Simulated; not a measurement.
**Band gap of BAs (honeycomb bilayer) from density functionals to GW**

Aim: the gap of BAs (honeycomb bilayer) at several levels of theory on one structure, with the time that each takes.

Calculated with an electronic-structure code; density functionals, hybrids and G0W0, plane waves, PAW.

In doubt: masses and optical values from hybrid runs of this build are listed as unsure (step 6), which bears on the screening that GW takes from such a start.

### 1. The starting structure

The cell holds 4 atoms: 2 B and 2 As. Its edges and angles: a = 3.371 Å, b = 3.371 Å, c = 30.500 Å, α = 90.0°, β = 90.0°, γ = 120.0°. Regions: layer 1 (BAs-hc), 2 atoms (1 B and 1 As); layer 2 (BAs-hc), 2 atoms (1 B and 1 As). Vacuum lies along c.

The structure was relaxed with PBE-D3(BJ). The runs that relaxed it are not among those shown. The Coulomb interaction is cut off across the vacuum.

### 2. PBE on the 6×6×1 mesh

Levels along a band path, at the cheap level, show where the edges lie and whether the meshes to come will hold them.

This step: DFT, PBE, plane waves, PAW; PAW set soft_1.

input.yaml

```yaml
crystal:
  lattice:
    - [3.371343881, 0.0, 0.0]
    - [-1.6856719405, 2.9196694459, 0.0]
    - [0.0, 0.0, 30.5]
  atoms:
    - { symbol: B, position: [0.3333333333, 0.6666666667, 0.4413039236] }
    - { symbol: As, position: [0.6666666667, 0.3333333333, 0.4398083649] }
    - { symbol: B, position: [0.0, 0.0, 0.5601916351] }
    - { symbol: As, position: [0.3333333333, 0.6666666667, 0.5584860113] }
  periodic: [true, true, false]
kpoints:
  mp_grid: { grid: [6, 6, 1] }
  band_path:
    path:
      - [0, 0, 0]
      - [0.5, 0, 0]
      - [0.3333333333333, 0.3333333333333, 0]
      - [0, 0, 0]
    npoints: 10
hamiltonian:
  xc: pbe
  pseudopotentials: { kind: paw, paw: { folder: soft_1 } }
scf:
  occupations: { method: fermi_dirac, width: 0.02 }
  n_extra_bands: 5
output:
  eigenvalues: true
  write_density: true
  write_potential: true
  elf: true
  volumetric_format: npy
```

Command:

```sh
$ dft run input.yaml --threads 4 --pin off --max-ram 17510MiB --backend cpu --events-out ev --progress --plain --runs-dir out
```

Numbers of over 12 decimals in the logs are rounded to 6 here.

The log of the run:

```text
scf.n_extra_bands = 5 over 18 filled bands (N_el = 36.0): the run solves 23 bands
Engine: dft, aarch64-unknown-linux-gnu
Pseudopotentials: kind: paw
Pseudopotential: B, paw, valence charge 3, recommended cutoff 420 eV (normal), soft_1/B.paw
Pseudopotential: As, paw, valence charge 15, recommended cutoff 420 eV (normal), soft_1/As.paw
Functional definition: PBE
  parameter kappa = 0.804
  parameter beta = 0.066725
  exchange = pbe_x(kappa = kappa, mu = beta*pi^2/3)
  correlation = pbe_c(beta = beta)
Crystal: 4 atoms, lattice volume = 300.218 Å³
Basis set: ecut = 420 eV, 5897 PW (Γ)
Bands: 23, of which v1, the nominal top of the filled ones, is band 18 counted from 1 (17 counted from 0)
Symmetry: 6 space group operations
Space group: P3m1 (ITA 156), of the structure as read, at distance tolerance 6.7e-5 Å
k-points: 7 of 36 (time reversal used)
Non-local potential: B, projectors of the file, l = 0: 2, l = 1: 2, l = 2: 1
Non-local potential: As, projectors of the file, l = 0: 2, l = 1: 2, l = 2: 3, l = 3: 1
PAW form: soft (Blöchl's): semilocal exchange-correlation on the pseudo side does not see the compensation charge
PAW one-centre angular grid: B, 110 points (default); XC on 64 Gauss nodes
PAW one-centre angular grid: As, 590 points (default); XC on 64 Gauss nodes
Initial density: superposition of atomic densities (neutral atoms: chi_scale 0, normalization atom)
Initial wavefunctions: pseudopotential atomic-orbital guess
Functional: x = pbe(κ = 0.804, μ = 0.219515), c = pbe(β = 0.066725)
SCF iter   1: F=—  HF=-10023.929021 eV  |F-HF|=—  |Δ(HF+E_count)|=         —  Δρ=3.38e-2  dr2=4.88e0  ethr=3.10e-3  ⟨swp⟩=11.3  Hψ=1085  notcnv=0
preconditioner: auto → LDOS  [insulator: Δε(μ)=0.162 eV  Ē_g=10.416 eV  σ=0.020 eV  W_gap=0.97  n_scr=18 (ndim 8)  ℏωp=8.6 eV  f_vac=0.730  D(μ)=0.19/eV (n_scr^D=2)  ε∞_Penn≈1.7  β→1.0]
SCF iter   2: F=—  HF=-10024.687562 eV  |F-HF|=—  |Δ(HF+E_count)|=   7.59e-1  Δρ=3.56e-2  dr2=6.16e0  ethr=3.10e-3  ⟨swp⟩=5.3  Hψ=455  notcnv=0  defer=6
preconditioner: auto → Resta (q_TF=auto, 1.916 Å⁻¹)  ε∞=1.7  [insulator: Δε(μ)=1.112 eV  Ē_g=9.957 eV  σ=0.020 eV  W_gap=1.00  n_scr=18 (ndim 8)  ℏωp=8.6 eV  f_vac=0.744  D(μ)=0.00/eV (n_scr^D=0)  ε∞_Penn≈1.7  vacuum switching on, ρ_ref=7.2e-3 e/Å³  β→0.5]
SCF iter   3: F=—  HF=-10022.687011 eV  |F-HF|=—  |Δ(HF+E_count)|=    2.00e0  Δρ=6.95e-3  dr2=2.49e-1  ethr=3.10e-3  ⟨swp⟩=4.4  Hψ=385  notcnv=0  defer=6
SCF iter   4: F=—  HF=-10022.660627 eV  |F-HF|=—  |Δ(HF+E_count)|=   2.64e-2  Δρ=3.19e-3  dr2=1.23e-1  ethr=6.92e-4  ⟨swp⟩=3.7  Hψ=343  notcnv=0  defer=7
SCF iter   5: F=—  HF=-10022.646680 eV  |F-HF|=—  |Δ(HF+E_count)|=   1.39e-2  Δρ=1.24e-3  dr2=1.05e-2  ethr=3.41e-4  ⟨swp⟩=3.9  Hψ=316  notcnv=0  defer=6
SCF iter   6: F=—  HF=-10022.645156 eV  |F-HF|=—  |Δ(HF+E_count)|=   1.52e-3  Δρ=5.14e-4  dr2=2.22e-3  ethr=2.93e-5  ⟨swp⟩=3.1  Hψ=298  notcnv=0  defer=6
SCF iter   7: F=—  HF=-10022.644776 eV  |F-HF|=—  |Δ(HF+E_count)|=   3.80e-4  Δρ=1.66e-4  dr2=2.12e-4  ethr=6.16e-6  ⟨swp⟩=2.6  Hψ=238  notcnv=0  defer=6
SCF iter   8: F=—  HF=-10022.644763 eV  |F-HF|=—  |Δ(HF+E_count)|=   1.31e-5  Δρ=4.46e-5  dr2=1.63e-5  ethr=5.90e-7  ⟨swp⟩=3.3  Hψ=283  notcnv=0  defer=6
SCF iter   9: F=—  HF=-10022.644762 eV  |F-HF|=—  |Δ(HF+E_count)|=   6.68e-7  Δρ=1.36e-5  dr2=1.94e-6  ethr=4.52e-8  ⟨swp⟩=3.9  Hψ=338  notcnv=0  defer=6
SCF iter  10: F=—  HF=-10022.644762 eV  |F-HF|=—  |Δ(HF+E_count)|=   7.19e-8  Δρ=5.72e-6  dr2=1.53e-7  ethr=5.39e-9  ⟨swp⟩=2.6  Hψ=209  notcnv=0  defer=6
SCF iter  11: F=-10022.644762 eV  HF=-10022.644762 eV  |F-HF|=2.27e-9  |Δ(HF+E_count)|=   9.35e-9  Δρ=1.17e-6  dr2=5.72e-9  ethr=2.78e-10  ⟨swp⟩=14.3  Hψ=777  notcnv=0
SCF 1 converged in 11 iterations: F = -10022.644762 eV  dr2 = 5.72e-9
[...]
NSCF: frozen V_eff on 31 k-points
WARN: The output density's exchange-correlation potential varies sharply where the density is thin. Do not read a vacuum level from v_tot or v_xc, or from such a field of the output density. On a cell that repeats whose density bears no net charge and no dipole along the vacuum's axis use v_es (v_loc + v_h of the components); under efield.dipole_correction with no amplitude use v_es + v_field, which holds any externa [...]
SCF converged after 11 iterations
Free energy (F): -10022.644762 eV
Harris-Foulkes:  -10022.644762 eV  (|F-HF|=2.27e-9)
Internal energy: -10022.644762 eV  (E = F + TS)
E sigma→0 (E₀):  -10022.644762 eV
Entropy (-TS):   -0.000000 eV (-0.000 meV/atom)
Fermi energy:    -4.616904 eV
--- Per-component energies (eV) ---
  E_band       = -985.083733
  E_kinetic    = 289.471786
  E_local      = -69912.492503  (includes V_loc(G=0)·N_el)
  E_nonlocal   = -768.150642
  E_hartree    = 34929.460951
  E_xc         = -203.856154
  E_vxc        = -221.260566  (∫ρ·V_xc dr)
  E_paw        = -4184.404869  (= ΣΔE_a)
  E_vpaw       = -231.571649  (= ΣTr[D̂ρ^β])
  E_aug_tail   = 0.000002  (compensation charges beyond the density's cutoff)
  E_ewald      = 29827.326667
  E_smearing   = -0.000000  (= −TS)
  E_closure    = 0.000000  (closes the sum)
  Σ components = -10022.644762   (vs F -10022.644762, Δ=0.00e0)
--- Band table (eV; the first three rows and the last of 7) ---
  k-point 0: bands = [... 14 lower, -6.5882, -6.5882, -6.3188, -6.3188, -1.2925 (-1.2926°), -1.1478 (-1.1480°), -0.9049 (-0.9050°), -0.5522, ... 1 higher]
  k-point 1: bands = [... 14 lower, -8.3274, -7.7345, -7.2988, -7.0187, -1.4128 (-1.4128°), -1.0708 (-1.0707°), -0.7283 (-0.7285°), -0.1144, ... 1 higher]
  k-point 2: bands = [... 14 lower, -8.2924, -8.0052, -7.8730, -6.5679, -2.3483, -2.1023, -1.7948, -1.1888, ... 1 higher]
  k-point 6: bands = [... 14 lower, -11.1016, -10.8319, -5.4007, -4.8771, -4.3567, -3.7359, 1.1884, 1.6420, ... 1 higher]
  ° read free of the cell's end (the report's vacuum.weakly_bound_levels)
```

Elapsed: 4.5 s, on 4 threads of Arm Neoverse V1, shared host; peak memory 0.56 GiB; 17 s of CPU time.

This step gave:

```
filled bands                    : 18
gap                             : 0.5204 eV
valence top at                  : K
conduction bottom at            : K
least direct gap                : 0.5204 eV
cell height                     : 30.50 Å
thickness between outer atoms   : 3.672 Å
ionisation potential (top face) : 4.753 eV
electron affinity (top face)    : 4.232 eV
```

The gap is direct, at (0.333, 0.333, 0.000).

### 3. PBE+SOC on the 6×6×1 mesh

The many-body steps leave out spin-orbit coupling, so its effect is taken from a two-component run, with twice the bands.

This step: DFT, PBE with spin-orbit coupling, plane waves, PAW; PAW set soft_1.

input.yaml

```yaml
crystal:
  lattice:
    - [3.371343881, 0.0, 0.0]
    - [-1.6856719405, 2.9196694459, 0.0]
    - [0.0, 0.0, 30.5]
  atoms:
    - { symbol: B, position: [0.3333333333, 0.6666666667, 0.4413039236] }
    - { symbol: As, position: [0.6666666667, 0.3333333333, 0.4398083649] }
    - { symbol: B, position: [0.0, 0.0, 0.5601916351] }
    - { symbol: As, position: [0.3333333333, 0.6666666667, 0.5584860113] }
  periodic: [true, true, false]
kpoints:
  mp_grid: { grid: [6, 6, 1] }
  band_path:
    path: [[0.0, 0.0, 0.0], [0.5, 0.0, 0.0], [0.3333333333, 0.3333333333, 0.0]]
    npoints: 1
hamiltonian:
  xc: pbe
  pseudopotentials: { kind: paw_fr, paw: { folder: soft_1 } }
scf:
  occupations: { method: fermi_dirac, width: 0.02 }
  n_extra_bands: 10
magnetization:
  noncollinear: true
  spin_orbit: true
output:
  eigenvalues: true
```

The log of the run:

```text
[...]
non-collinear run that drives no moment, with spin-orbit: no starting moment large enough to seed its density (crystal.atoms[].spin), no starting occupations that ask for one, no magnetisation constraint and no magnetic field, so the semilocal B_xc is pinned to zero
Crystal: 4 atoms, lattice volume = 300.218 Å³
Basis set: ecut = 420 eV, 5897 PW (Γ)
Bands: 46, of which v1, the nominal top of the filled ones, is band 36 counted from 1 (35 counted from 0)
Symmetry: 6 space group operations + 6 with time reversal
[...]
k-points: 7 of 36 (time reversal used)
Projection manifold: j_resolved (fully-relativistic pseudo-atomic orbitals)
[...]
SCF iter   1: F=—  HF=-10024.180335 eV  |F-HF|=—  |Δ(HF+E_count)|=         —  Δρ=3.37e-2  dr2=4.84e0  dr2_m=0.00e0 (ungated)  ethr=3.10e-3  |M|=0.00e0 ∫|m|=0.00e0 μB  |m|>n=0.0e0 m-floor=0.0e0 τ_xc=0.0e0  β_m=1.00  ⟨swp⟩=22.4  Hψ=2538  notcnv=0
[...]
site 2: m = (+0.0000, +0.0000, +0.0000) μB, |m| = 0.0000 μB  (R = 0.80 Å)
  site 3: m = (+0.0000, +0.0000, +0.0000) μB, |m| = 0.0000 μB  (R = 0.80 Å)
Free energy (F): -10022.897372 eV
[...]
Internal energy: -10022.897372 eV  (E = F + TS)
E sigma→0 (E₀):  -10022.897372 eV
Entropy (-TS):   -0.000000 eV (-0.000 meV/atom)
Fermi energy:    -4.617072 eV
[...]
--- Band table (eV; the first three rows and the last of 7) ---
  k-point 0: bands = [... 32 lower, -6.3906, -6.3906, -6.2472, -6.2472, -1.2913 (-1.2913°), -1.2913 (-1.2913°), -1.1467 (-1.1469°), -1.1467 (-1.1469°), ... 6 higher]
  k-point 1: bands = [... 32 lower, -7.2938, -7.2929, -7.0133, -7.0132, -1.4131 (-1.4131°), -1.4106 (-1.4106°), -1.0703 (-1.0703°), -1.0691 (-1.0691°), ... 6 higher]
  k-point 2: bands = [... 32 lower, -7.8613, -7.8589, -6.5659, -6.5651, -2.3599, -2.3359, -2.1064, -2.0965, ... 6 higher]
  k-point 6: bands = [... 32 lower, -5.4013, -5.4011, -4.8791, -4.8765, -4.3578, -4.3549, -3.7370, -3.7349, ... 6 higher]
  ° read free of the cell's end (the report's vacuum.weakly_bound_levels)
[key lines of the parts left out:]
SCF converged after 10 iterations
Magnetization: |M| = 0.0000 μB,  M = (+0.0000, +0.0000, +0.0000) μB
```

It took 15 s on 4 threads; peak memory 1.4 GiB; 57 s of CPU time.

This step gave:

- gap: 0.5187 eV
- valence top at: K
- conduction bottom at: K
- least direct gap: 0.5187 eV
- cell height: 30.50 Å
- thickness between outer atoms: 3.672 Å
- ionisation potential (top face): 4.752 eV
- electron affinity (top face): 4.233 eV

The gap is that of PBE.

### 4. HSE06 on the 6×6×1 mesh

HSE06 mixes in a quarter of exact exchange at short range. Exchange couples all pairs of k points, which makes a full band path dear, so levels are read on the mesh and at chosen points.

This step: DFT, HSE06, plane waves, PAW; PAW set soft_1.

input.yaml, the sections that differ from step 3:

```yaml
hamiltonian:
  xc: hse06
  pseudopotentials: { kind: paw, paw: { folder: soft_1 } }
scf:
  occupations: { method: fixed }
  n_extra_bands: 5
# crystal, kpoints, output: as in step 3
# magnetization: removed
```

The log of the run:

```text
[...]
davidson cushion auto → on  (no smearing: the cushion is to keep the highest requested band from converging to the state above it; pin scf.eigensolver.cushion to override)
Crystal: 4 atoms, lattice volume = 300.218 Å³
Basis set: ecut = 420 eV, 5897 PW (Γ)
Bands: 23, of which v1, the nominal top of the filled ones, is band 18 counted from 1 (17 counted from 0)
Symmetry: 6 space group operations
[...]
k-points: 7 of 36 (time reversal used)
[...]
k-point 0: bands = [... 14 lower, -7.2691, -7.2691, -6.9991, -6.9991, -1.0758, -0.5946, -0.4675, -0.2322, ... 1 higher]
  k-point 1: bands = [... 14 lower, -9.1504, -8.4663, -8.0293, -7.7467, -0.9498, -0.6317, -0.5353, 0.0229, ... 1 higher]
  k-point 2: bands = [... 14 lower, -9.1140, -8.8227, -8.5717, -7.1071, -1.9999, -1.7564, -1.4013, -0.7408, ... 1 higher]
  k-point 6: bands = [... 14 lower, -12.1537, -11.8840, -5.6965, -5.2094, -4.2693, -3.6246, 1.5386, 1.9317, ... 1 higher]
  the weakly bound empty levels are not read free of the cell's end (exact_exchange)
[key lines of the parts left out:]
Free energy (F): -10025.200292 eV
Fermi energy:    -5.209421 eV
```

Elapsed: 68 s, on 4 threads; peak memory 3.7 GiB; 4.3 min of CPU time.

This step gave:

```
gap                             : 0.9401 eV
valence top at                  : K
conduction bottom at            : K
least direct gap                : 0.9401 eV
ionisation potential (top face) : 5.077 eV
electron affinity (top face)    : 4.137 eV
```

The gap stands +0.42 eV against PBE.

### 5. G0W0@PBE, 6×6×1 mesh, 442 empty bands, screening to 75 eV, PAW set soft_1 files

Now the one-shot GW correction: screening in the RPA, then the self-energy of the levels asked for. This step takes PAW set soft_1 files.

This step: G0W0 on PBE, plane waves, PAW; PAW set soft_1.

input.yaml, as its differences from that of step 4:

```diff
@@ -13,7 +13,4 @@
   mp_grid: { grid: [6, 6, 1] }
-  band_path:
-    path: [[0.0, 0.0, 0.0], [0.5, 0.0, 0.0], [0.3333333333, 0.3333333333, 0.0]]
-    npoints: 1
 hamiltonian:
-  xc: hse06
+  xc: pbe
   pseudopotentials: { kind: paw, paw: { folder: soft_1 } }
@@ -21,4 +18,8 @@
   occupations: { method: fixed }
-  n_extra_bands: 5
-output:
-  eigenvalues: true
+  convergence: { dr2_threshold: 1.0e-10 }
+gw:
+  n_empty_bands: 442
+  ecut_chi: 75.0
+  qp_bands: [v2, c2]
+  qp_kpoints: band_edges
+  screening: { model: contour_deformation }
```

The log of the run:

```text
[...]
Crystal: 4 atoms, lattice volume = 300.218 Å³
Basis set: ecut = 420 eV, 5897 PW (Γ)
Bands: 22, of which v1, the nominal top of the filled ones, is band 18 counted from 1 (17 counted from 0)
Symmetry: 6 space group operations
[...]
k-points: 7 of 36 (time reversal used)
[...]
3    18     -5.7607   -13.3878     1.0648   -12.0278  0.6453    -6.0715    -6.0560  root
[...]
6    17     -5.4008   -12.8815     0.4389   -12.2048  0.6598    -5.6472    -5.6386  root
     6    18     -4.8771   -13.6869     0.6950   -12.6986  0.6593    -5.1853    -5.1703  root
     6    19     -4.3568    -7.8016    -3.1144   -11.0913  0.6506    -4.1774    -4.1815  root
     6    20     -3.7359    -8.6604    -3.1005   -11.9229  0.6548    -3.5706    -3.5740  root
[key lines of the parts left out:]
SCF converged after 12 iterations
Free energy (F): -10022.644762 eV
Fermi energy:    -4.877061 eV
```

Run time: 4.4 min. Hardware: 4 threads; peak memory 4.1 GiB; 17 min of CPU time.

Numbers from this step:

- bands summed: 460
- plane waves in the screening matrix: 469
- G0W0 gap on the mesh: 0.9888 eV
- k of the valence top: 0.3333, 0.3333, 0
- k of the conduction bottom: 0.3333, 0.3333, 0
- starting gap on the mesh: 0.5203 eV
- least direct G0W0 gap on the computed points: 0.9888 eV

The gap on the mesh goes from 0.52 eV to 0.99 eV, a correction of +0.47 eV. Between the two edge states, bare exchange in place of the xc potential would open the gap by 4.28 eV, and correlation takes back 3.81 eV.

### 6. G0W0@HSE06, 6×6×1 mesh, 205 empty bands, screening to 45 eV, PAW set soft_1 files

The same correction from a different start measures what one shot leaves open. Bands and cutoff are not those of the step before, so part of the change comes from them.

This step: G0W0 on HSE06, plane waves, PAW; PAW set soft_1.

input.yaml, as its differences from that of step 5:

```diff
@@ -14,3 +14,3 @@
 hamiltonian:
-  xc: pbe
+  xc: hse06
   pseudopotentials: { kind: paw, paw: { folder: soft_1 } }
@@ -18,6 +18,5 @@
   occupations: { method: fixed }
-  convergence: { dr2_threshold: 1.0e-10 }
 gw:
-  n_empty_bands: 442
-  ecut_chi: 75.0
+  n_empty_bands: 205
+  ecut_chi: 45
   qp_bands: [v2, c2]
```

The log of the run:

```text
[...]
Crystal: 4 atoms, lattice volume = 300.218 Å³
Basis set: ecut = 420 eV, 5897 PW (Γ)
Bands: 22, of which v1, the nominal top of the filled ones, is band 18 counted from 1 (17 counted from 0)
Symmetry: 6 space group operations
[...]
k-points: 7 of 36 (time reversal used)
[...]
1    19     -0.9497    -8.4846    -4.0226   -13.0197  0.7105    -0.4165    -0.4373  root
     1    20     -0.6318    -5.4948    -3.2450    -9.0027  0.7440    -0.3648    -0.3689  root
[...]
6    17     -5.6965   -12.9696     0.6069   -12.4070  0.7227    -5.6524    -5.6522  root
     6    18     -5.2095   -13.7052     0.8453   -12.8857  0.7232    -5.1837    -5.1837  root
     6    19     -4.2692    -7.5087    -2.8326   -10.6962  0.7155    -3.9067    -3.9143  root
     6    20     -3.6246    -8.2721    -2.8061   -11.4395  0.7185    -3.2555    -3.2632  root
[key lines of the parts left out:]
Free energy (F): -10025.200292 eV
Fermi energy:    -5.209484 eV
```

Wall time 4.2 min (4 threads); peak memory 3.7 GiB; 15 min of CPU time.

Numbers from this step:

```yaml
bands_summed: 223
plane_waves_in_the_screening_matrix: 195
g0w0_gap_on_the_mesh: 1.269 eV
k_of_the_valence_top: 0.3333, 0.3333, 0
k_of_the_conduction_bottom: 0.3333, 0.3333, 0
starting_gap_on_the_mesh: 0.9403 eV
least_direct_g0w0_gap_on_the_computed_points: 1.269 eV
```

Against the run with 6×6×1 mesh, 442 empty bands, screening to 75 eV, PAW set soft_1 files on PBE, the gap moves by +0.28 eV, while the start moved by +0.42 eV.

### 7. The ladder

Times are wall times on 4 threads of Arm Neoverse V1, shared host, good to a factor of about two. G0W0 rows are gaps on the mesh, lowered by the amount that the mesh misses the start's edges, a rough step that assumes the same correction there, and left as they are where G0W0 moved an edge. Each GW time includes its own self-consistent start, and the row with a band path holds that path's cost.

| level | mesh | empty bands, cutoff | gap (eV) | least direct gap (eV) | time |
| --- | --- | --- | --- | --- | --- |
| PBE | 6×6×1 | - | 0.52 | 0.52 | 4.5 s |
| PBE+SOC | 6×6×1 | - | 0.52 | 0.52 | 15 s |
| HSE06 | 6×6×1 | - | 0.94 | 0.94 | 68 s |
| G0W0@PBE | 6×6×1 | 442, 75 eV | 0.99 | - | 4.4 min |
| G0W0@HSE06 | 6×6×1 | 205, 45 eV | 1.27 | - | 4.2 min |

### 8. Summary of results

| Property | Result |
| --- | --- |
| PBE | 0.52 eV |
| PBE+SOC | 0.52 eV |
| HSE06 | 0.94 eV |
| G0W0@PBE | 0.99 eV (460 bands) |
| G0W0@HSE06 | 1.27 eV (223 bands) |
| how G0W0 is read | gap on the mesh, lowered by the amount that the mesh misses the start's edges, a rough step that assumes the same correction there |
| known limits | not at the basis limit; coarse mesh for a sheet; no spin-orbit coupling |

In words: The lowest rung within 0.25 eV of G0W0@PBE is HSE06 (0.94 eV), though that yardstick moves with the start of G0W0. Of the functionals, HSE06 lies nearest G0W0@PBE (−0.05 eV), at 0.26 times its time. The G0W0 values span 0.28 eV over their starting points, which themselves span 0.42 eV; the highest and lowest are at different counts of bands, so the spread is not like for like. Spin-orbit coupling changes the PBE gap by −0.002 eV; only rows marked SOC hold it. The G0W0 rows differ in bands and cutoff, so their differences hold a basis part of either sign. Bands and cutoff are finite, so the gap is not at the basis limit. The miss can reach some tenths of an eV and take either sign; the mesh is an error of its own. The mesh in the plane is coarse for a sheet; gap and any exciton binding can still move on denser ones.

[Paths, hosts, dates, memory and timing lines, banners, echoed tables and standing remarks are left out of the program output.]

[Logs are printed without paths, hosts, clocks, repeated set-up lines and the standing remarks that a program may print on its own settings, such as how far it seeks lower states.]

[Runs of the session that timed out or met a known fault of the program may be left out.]

[Cells called generated may have been cut or substituted from an entry of the Crystallography Open Database or the Materials Project.]

[Hosts, paths, dates, database ids (printed as entryN), source tags and the programs' standing remarks are cut or masked in the printed files.]
